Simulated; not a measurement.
# Phonon-limited resistivity of AlCo (Pm-3m)

The plan: relax AlCo (Pm-3m), check its phonons, and, if the lattice is stable, compute its Eliashberg function and ρ(T).

Method: DFT PBE, scalar-relativistic, plane waves, PAW; PAW set soft_1.

**1. The structure**

The structure is cubic, space group Pm-3m (No. 221). The conventional cell has a = 2.819 Å, b = 2.819 Å, c = 2.819 Å, α = 90.00°, β = 90.00°, γ = 90.00°. Nearest to Al lie 8 Co at 2.44 Å. Co has 8 Al at 2.44 Å nearest. Farther neighbours are not listed.

Coordinates:

```cif
data_structure
_symmetry_space_group_name_H-M 'P 1'
_symmetry_Int_Tables_number 1
_cell_length_a 2.8194
_cell_length_b 2.8194
_cell_length_c 2.8194
_cell_angle_alpha 90.000
_cell_angle_beta 90.000
_cell_angle_gamma 90.000
_cell_volume 22.41
loop_
_atom_site_label
_atom_site_type_symbol
_atom_site_fract_x
_atom_site_fract_y
_atom_site_fract_z
_atom_site_occupancy
Al1 Al 0.00000 0.00000 0.00000 1
Co2 Co 0.50000 0.50000 0.50000 1
```

**2. Relaxing cell and atoms**

The structure is brought to rest under this functional.

Input file input.yaml:

```yaml
crystal:
  lattice:
    - [2.81940321, 0.0, 0.0]
    - [0.0, 2.81940321, 0.0]
    - [0.0, 0.0, 2.81940321]
  atoms:
    - { symbol: Al, position: [0.0, 0.0, 0.0] }
    - { symbol: Co, position: [0.5, 0.5, 0.5] }
kpoints:
  mp_grid: { grid: [10, 10, 10] }
hamiltonian:
  xc: pbe
  pseudopotentials: { kind: paw, paw: { folder: soft_1 } }
scf:
  occupations: { method: gaussian, width: 0.1 }
output:
  forces: true
  stress: true
  eigenvalues: true
relax:
  adjacent_minimum: "off"
  f_tol: 0.005
  max_steps: 80
  cell: { stress_tol: 0.05 }
```

Run with:

```sh
dft run input.yaml --threads 16 --pin off --max-ram 92160MiB --backend cuda --events-out ev --progress --plain --runs-dir out --max-vram 78GiB
```

Numbers of over 12 decimals in the logs are rounded to 6 here.

The log of the run:

```text
Engine: dft, aarch64-unknown-linux-gnu
Pseudopotentials: kind: paw
Pseudopotential: Al, paw, valence charge 3, recommended cutoff 420 eV (normal), soft_1/Al.paw
Pseudopotential: Co, paw, valence charge 17, recommended cutoff 420 eV (normal), soft_1/Co.paw
Functional definition: PBE
  parameter kappa = 0.804
  parameter beta = 0.066725
  exchange = pbe_x(kappa = kappa, mu = beta*pi^2/3)
  correlation = pbe_c(beta = beta)
[...]
Crystal: 2 atoms, lattice volume = 22.412 Å³
Basis set: ecut = 420 eV, 461 PW (Γ), exchange–correlation on 40×40×40 points (8 copies of the dense FFT grid, shifted against one another)
Bands: 14, of which v1, the nominal top of the filled ones, is band 10 counted from 1 (9 counted from 0)
Symmetry: 48 space group operations
Space group: Pm-3m (ITA 221), of the structure as read, at distance tolerance 2.8e-5 Å
k-points: 56 of 1000
Non-local potential: Al, projectors of the file, l = 0: 2, l = 1: 2, l = 2: 1
Non-local potential: Co, projectors of the file, l = 0: 3, l = 1: 2, l = 2: 3, l = 3: 1
PAW form: soft (Blöchl's): semilocal exchange-correlation on the pseudo side does not see the compensation charge
PAW one-centre angular grid: Al, 110 points (default); XC on 64 Gauss nodes
PAW one-centre angular grid: Co, 590 points (default); XC on 64 Gauss nodes
Initial density: superposition of atomic densities (chi_scale 0.1, normalization cell, long waves kept (reshape's long-wave potential 0.00 eV rms))
Initial wavefunctions: pseudopotential atomic-orbital guess
[...]
Functional: x = pbe(κ = 0.804, μ = 0.219515), c = pbe(β = 0.066725)
SCF iter   1: F=—  HF=-5665.047207 eV  |F-HF|=—  |Δ(HF+E_count)|=         —  Δρ=8.28e-2  dr2=1.24e0  ethr=3.10e-3  ⟨swp⟩=4.2  Hψ=3638  notcnv=0
preconditioner: auto → none  [metal: Δε(μ)=0.059 eV  Ē_g=8.749 eV  σ=0.100 eV  W_gap=0.32  n_scr=6 (ndim 8)  ℏωp=27.2 eV  f_vac=0.000  D(μ)=0.80/eV (n_scr^D=6)  sad-step TF]
SCF iter   2: F=—  HF=-5665.043583 eV  |F-HF|=—  |Δ(HF+E_count)|=   3.62e-3  Δρ=8.15e-2  dr2=1.27e0  ethr=3.10e-3  ⟨swp⟩=2.0  Hψ=1398  notcnv=0
[...]
SCF iter   7: F=-5664.833281 eV  HF=-5664.833281 eV  |F-HF|=1.35e-10  |Δ(HF+E_count)|=   7.16e-8  Δρ=1.36e-6  dr2=7.90e-11  ethr=5.00e-10  ⟨swp⟩=4.8  Hψ=4423  notcnv=0
SCF 1 converged in 7 iterations: F = -5664.833281 eV  dr2 = 7.90e-11
  greatest PAW one-centre occupation: 1.000 electrons in one spin orbital (limit 2), on the Co atom at site 1 (counted from 0), in its partial waves of l = 1
relax step   1: F+E_penalty+E_count = -5664.83328119 eV  Δ(F+E_penalty+E_count) = +0.000e0 eV  max|allowed force component| = 4.416e-26 eV/Å  Δτ_max = 0.0000 Å  P = +6.553 GPa  Ω = 22.412 Å³  (7 SCF iters, dr2 threshold 1.00e-7 eV, accepted)
[...]
Crystal: 2 atoms, lattice volume = 22.832 Å³
[...]
iter 1 solved again at ethr=1.09e-6 eV; its pass at ethr=3.10e-3 eV (dr2=2.18e-4 eV) is discarded
SCF iter   1: F=—  HF=-5664.845298 eV  |F-HF|=—  |Δ(HF+E_count)|=         —  Δρ=1.34e-3  dr2=2.75e-4  ethr=1.09e-6  ⟨swp⟩=1.0  Hψ=4707  notcnv=0
preconditioner: auto → none  [insulator: Δε(μ)=0.122 eV  Ē_g=8.382 eV  σ=0.100 eV  W_gap=0.61  n_scr=6 (ndim 8)  ℏωp=26.9 eV  f_vac=0.000  D(μ)=0.59/eV (n_scr^D=0)  ε∞_Penn≈11.3]
SCF iter   2: F=—  HF=-5664.845250 eV  |F-HF|=—  |Δ(HF+E_count)|=   4.80e-5  Δρ=4.10e-4  dr2=2.24e-5  ethr=1.09e-6  ⟨swp⟩=1.7  Hψ=949  notcnv=0
[...]
SCF iter   6: F=-5664.845297 eV  HF=-5664.845297 eV  |F-HF|=9.09e-13  |Δ(HF+E_count)|=  1.92e-10  Δρ=4.20e-8  dr2=2.62e-13  ethr=1.00e-12  ⟨swp⟩=1.2  Hψ=2148  notcnv=0
SCF 2 converged in 6 iterations: F = -5664.845297 eV  dr2 = 2.62e-13
relax step   2: F+E_penalty+E_count = -5664.84529683 eV  Δ(F+E_penalty+E_count) = -1.202e-2 eV  max|allowed force component| = 1.791e-26 eV/Å  Δτ_max = 0.0000 Å  P = +2.849 GPa  Ω = 22.832 Å³  energy of the carried Pulay correction = -2.395e-4 eV  (6 SCF iters, dr2 threshold 2.00e-7 eV, accepted)
[...]
Crystal: 2 atoms, lattice volume = 23.166 Å³
[...]
iter 1 solved again at ethr=6.85e-7 eV; its pass at ethr=3.10e-3 eV (dr2=1.37e-4 eV) is discarded
[...]
SCF iter   6: F=-5664.848199 eV  HF=-5664.848199 eV  |F-HF|=0.00e0  |Δ(HF+E_count)|=  2.73e-11  Δρ=3.92e-8  dr2=2.23e-13  ethr=1.00e-12  ⟨swp⟩=1.3  Hψ=2190  notcnv=0
SCF 3 converged in 6 iterations: F = -5664.848199 eV  dr2 = 2.23e-13
relax step   3: F+E_penalty+E_count = -5664.84819900 eV  Δ(F+E_penalty+E_count) = -2.902e-3 eV  max|allowed force component| = 1.481e-26 eV/Å  Δτ_max = 0.0000 Å  P = +0.147 GPa  Ω = 23.166 Å³  energy of the carried Pulay correction = -4.267e-4 eV  (6 SCF iters, dr2 threshold 2.00e-7 eV, accepted)
[...]
relax step   4: F+E_penalty+E_count = -5664.84819742 eV  Δ(F+E_penalty+E_count) = +1.574e-6 eV  max|allowed force component| = 3.029e-28 eV/Å  Δτ_max = 0.0000 Å  P = +0.004 GPa  Ω = 23.185 Å³  energy of the carried Pulay correction = -4.370e-4 eV  (6 SCF iters, dr2 threshold 5.43e-8 eV, accepted)
[...]
iter 1 solved again at ethr=1.30e-8 eV; its pass at ethr=3.10e-3 eV (dr2=2.61e-6 eV) is discarded
SCF iter   1: F=—  HF=-5664.848616 eV  |F-HF|=—  |Δ(HF+E_count)|=         —  Δρ=2.49e-4  dr2=3.99e-7  ethr=1.30e-8  ⟨swp⟩=3.0  Hψ=5928  notcnv=0
SCF iter   2: F=—  HF=-5664.848646 eV  |F-HF|=—  |Δ(HF+E_count)|=   3.05e-5  Δρ=1.26e-4  dr2=1.44e-7  ethr=2.00e-9  ⟨swp⟩=2.0  Hψ=1120  notcnv=0
SCF iter   3: F=—  HF=-5664.848652 eV  |F-HF|=—  |Δ(HF+E_count)|=   5.45e-6  Δρ=1.35e-5  dr2=1.06e-8  ethr=7.21e-10  ⟨swp⟩=1.0  Hψ=784  notcnv=0
SCF iter   4: F=—  HF=-5664.848652 eV  |F-HF|=—  |Δ(HF+E_count)|=   3.09e-8  Δρ=3.91e-6  dr2=2.43e-10  ethr=5.30e-11  ⟨swp⟩=2.2  Hψ=1056  notcnv=0
iter 5 did not close the SCF: its close was put off for the readings that it lacked (scf_convergence_deferred on its scf_iter line)
SCF iter   5: F=-5664.848652 eV  HF=-5664.848652 eV  |F-HF|=1.36e-11  |Δ(HF+E_count)|=   4.90e-9  Δρ=3.33e-7  dr2=9.81e-12  ethr=1.22e-12  ⟨swp⟩=1.2  Hψ=831  notcnv=0
SCF iter   6: F=-5664.848652 eV  HF=-5664.848652 eV  |F-HF|=9.09e-13  |Δ(HF+E_count)|=  2.18e-11  Δρ=3.83e-8  dr2=3.18e-13  ethr=1.00e-12  ⟨swp⟩=3.0  Hψ=2893  notcnv=0
SCF 5 converged in 6 iterations: F = -5664.848652 eV  dr2 = 3.18e-13
relax step   5: F+E_penalty+E_count = -5664.84865185 eV  Δ(F+E_penalty+E_count) = -4.544e-4 eV  max|allowed force component| = 1.020e-28 eV/Å  Δτ_max = 0.0000 Å  P = +0.010 GPa  Ω = 23.185 Å³  stress off target by 1.05e-2 GPa  SCF on the basis re-selected at this cell (its energy is not comparable with the rows above)  (6 SCF iters)
basis re-selected at this cell: Δ(F+E_penalty+E_count) = -4.544e-4 eV, ΔP = +0.007 GPa vs the last step (what re-selecting the basis moved, of the pressure what is left beyond the Pulay correction that the steps carried, after the strain that the cell walked since its last selection, with what the two solves' SCF thresholds leave and, on support functions, any second-order correction that the steps lacked; it is no m [...]
SCF converged after 6 iterations
Free energy (F): -5664.848652 eV
Harris-Foulkes:  -5664.848652 eV  (|F-HF|=9.09e-13)
Internal energy: -5664.845534 eV  (E = F + TS)
E sigma→0 (E₀):  -5664.847093 eV
Entropy (-TS):   -0.003118 eV (-1.559 meV/atom)
Fermi energy:    14.443878 eV
--- Per-component energies (eV) ---
  E_band       = -284.859959
  E_kinetic    = 321.687722
  E_local      = -3494.125401  (includes V_loc(G=0)·N_el)
  E_nonlocal   = 448.343104
  E_hartree    = 1578.837799
  E_xc         = -131.903699
  E_vxc        = -150.509512  (∫ρ·V_xc dr)
  E_paw        = -2046.254362  (= ΣΔE_a)
  E_vpaw       = -567.931466  (= ΣTr[D̂ρ^β])
  E_aug_tail   = -0.000046  (compensation charges beyond the density's cutoff)
  E_ewald      = -2341.430652
  E_smearing   = -0.003118  (= −TS)
  E_closure    = -0.000000  (closes the sum)
  Σ components = -5664.848652   (vs F -5664.848652, Δ=0.00e0)
--- Forces (eV/Å), atoms counted from 1 ---
  atom   1  Al     0.00000000    -0.00000000    -0.00000000
  atom   2  Co    -0.00000000     0.00000000     0.00000000
  max |Σ_I F_I| component: 2.00e-28 eV/Å
--- Stress (GPa, compression-positive) ---
        0.010484      -0.000000       0.000000
        0.000000       0.010484      -0.000000
        0.000000      -0.000000       0.010484
  P = ⅓ Tr σ = 0.0105 GPa (0.105 kbar)
--- Band table (eV; the first three rows and the last of 56) ---
  k-point 0: bands = [... 6 lower, 11.4745, 13.6049, 13.6049, 13.6049, 20.3841, 20.3841, 20.3841, 23.1327]
  k-point 1: bands = [... 6 lower, 11.5268, 13.5047, 13.5047, 13.6155, 18.8614, 20.6460, 20.6460, 23.1068]
  k-point 2: bands = [... 6 lower, 11.6675, 13.2626, 13.2626, 13.6436, 16.7853, 21.3766, 21.3766, 23.0322]
  k-point 55: bands = [... 6 lower, 10.4990, 14.2481, 14.2481, 16.7887, 16.7887, 16.7887, 18.5403, 19.7704]
--- Relaxed structure (4 steps of the walk, 4 accepted, 1 SCFs on fresh bases) ---
  F+E_penalty+E_count = -5664.84865185 eV   max|allowed force component| = 1.020e-28 eV/Å   (the final SCF, on the basis selected at the relaxed cell)
  cell:  # Å, volume = 23.1846 Å³
    - [2.851454, 0, 0]
    - [0, 2.851454, 0.0]
    - [0, 0.0, 2.851454]
  atoms:
    - { symbol: Al, position: [0, 0, 0] }
    - { symbol: Co, position: [0.5, 0.5, 0.5] }
```

The job ended after 3.5 s (1 × NVIDIA GB200 with 16 threads of Arm Neoverse V2, shared host; peak memory 1.1 GiB; 5.9 s of CPU time).

This run has no spin polarisation, although Co can carry a moment.

Step by step:

```csv
step,energy less that of the first step (eV),largest force component (eV/Å),pressure (GPa),volume (Å³)
1,0.0000,0.0000,6.55,22.41
2,-0.0120,0.0000,2.85,22.83
3,-0.0149,0.0000,0.15,23.17
4,-0.0149,0.0000,0.00,23.18
5*,-0.0154,0.0000,0.01,23.18
```

Relaxation steps marked * repeat the geometry before them on a plane-wave basis chosen anew for their cell, so energy and pressure can jump there.

Forces are held to the 48 operations that the run works with; a distortion that breaks them can't arise in this run.

```csv
"conventional cell, symmetrised",before,after,change
a (Å),2.819,2.851,+1.1 %
b (Å),2.819,2.851,+1.1 %
c (Å),2.819,2.851,+1.1 %
volume (Å³/atom),11.21,11.59,+3.4 %
```

The relaxed structure:

```cif
data_structure
_symmetry_space_group_name_H-M 'P 1'
_symmetry_Int_Tables_number 1
_cell_length_a 2.8515
_cell_length_b 2.8515
_cell_length_c 2.8515
_cell_angle_alpha 90.000
_cell_angle_beta 90.000
_cell_angle_gamma 90.000
_cell_volume 23.18
loop_
_atom_site_label
_atom_site_type_symbol
_atom_site_fract_x
_atom_site_fract_y
_atom_site_fract_z
_atom_site_occupancy
Al1 Al 0.00000 0.00000 0.00000 1
Co2 Co 0.50000 0.50000 0.50000 1
```

This step gave:

```yaml
pressure: 0.01048 GPa
volume_per_atom: 11.59 Å³/atom
metallic_on_mesh: yes
gap_on_the_k_mesh: 0 eV
```

The largest force is now zero by symmetry and the largest stress component 0.010 GPa, small enough for phonons.

[end of part 1 of 3]

[Logs are printed without paths, hosts, clocks, repeated set-up lines and the standing remarks that a program may print on its own settings, such as how far it seeks lower states.]

[Hosts, paths, dates, database ids (printed as entryN), source tags and the programs' standing remarks are cut or masked in the printed files.]
